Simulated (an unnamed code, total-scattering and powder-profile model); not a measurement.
# Cell from a noisy scan: TiMnAg2S4

Simulated profile: kinematic lines, pseudo-Voigt shape with a Gaussian part from the instrument and a Lorentzian part 0.9λ/(D cos θ) + 4ε tan θ from the sample; no absorption or asymmetry.

Set-up: Cu Kα1+Kα2 X-rays, λ = 1.5406 Å (Kα1); 5° to 50° in steps of 0.02°; instrument width H² = U tan²θ + V tan θ + W with U = 0.0219, V = -0.00421, W = 0.00902 deg²; strongest peak 10000 counts, Poisson noise, background 1 % of it at low angle. The phase is pure TiMnAg2S4. A made-up structure: cell and coordinates come from a PBEsol relaxation of a made-up starting structure. Peaks picked from the smoothed scan:

| 2θ (°) | height | FWHM (°) |
| --- | --- | --- |
| 15.778 | 8.2 | 0.109 |
| 22.863 | 10.3 | 0.119 |
| 27.894 | 100.0 | 0.132 |
| 31.855 | 5.2 | 0.143 |
| 32.545 | 8.9 | 0.153 |
| 36.349 | 6.8 | 0.164 |
| 39.557 | 4.2 | 0.165 |
| 46.171 | 29.8 | 0.180 |
| 46.677 | 15.1 | 0.165 |
| 48.587 | 1.0 | 0.214 |
| 49.566 | 1.2 | 0.123 |

Picked widths are read at half the prominence, so those of peaks with close neighbours or at the end of the range are artefacts. Each line has a Kα2 partner, which isn't picked apart here.

**Task.** Index the well-separated peaks and refine the cell.

On tetragonal axes (1/d² = (h² + k²)/a² + l²/c²) the peaks free of neighbours at other d are 15.778° = 002, 22.863° = 110, 27.894° = 112, 31.855° = 004, 32.545° = 200, 36.349° = 202, 39.557° = 114, 46.171° = 204, 46.677° = 220. Least squares on the picked positions gives a = 5.4991 Å, c = 11.2293 Å, r.m.s. 0.0063° in 2θ. The other picked peaks are weak, overlap or lie at the end of the range, and are left out of the fit. Where Kα1 and Kα2 aren't resolved the maximum lies above the Kα1 position, which biases the cell low.

The simulation used a = 5.4999 Å, c = 11.2324 Å in I-42m, with an ideal sample; 11 lines above 0.2 % of the strongest lie in the range and 11 maxima were picked. The fitted edges miss the true ones by up to 0.0031 Å.

All indices obey h+k+l=2n, so the lattice is body-centred (I). The space group sets no further condition on zones or rows. Absences alone leave I4, I-4, I4/m, I422, I4mm, I-4m2, I-42m and I4/mmm; intensities must choose among them. The listed lines don't settle it: they also obey conditions that the true group lacks (for one, 0kl: l=2n), since the lines that break them are weak, overlapped or out of range. Groups such as I4cm, I-4c2 and I4/mcm, each with conditions of its own, can't be excluded from this list.

Cost of the run (unnamed code, cell relaxation, PBEsol, spin-polarised, TiMnAg2S4, 8 atoms, k-mesh 7×7×7, cutoff 420 eV): 1.8 min of wall time on 4 threads of AMD EPYC 9R14 (Zen 4), shared host.

[A formula made up here can match a known compound.]
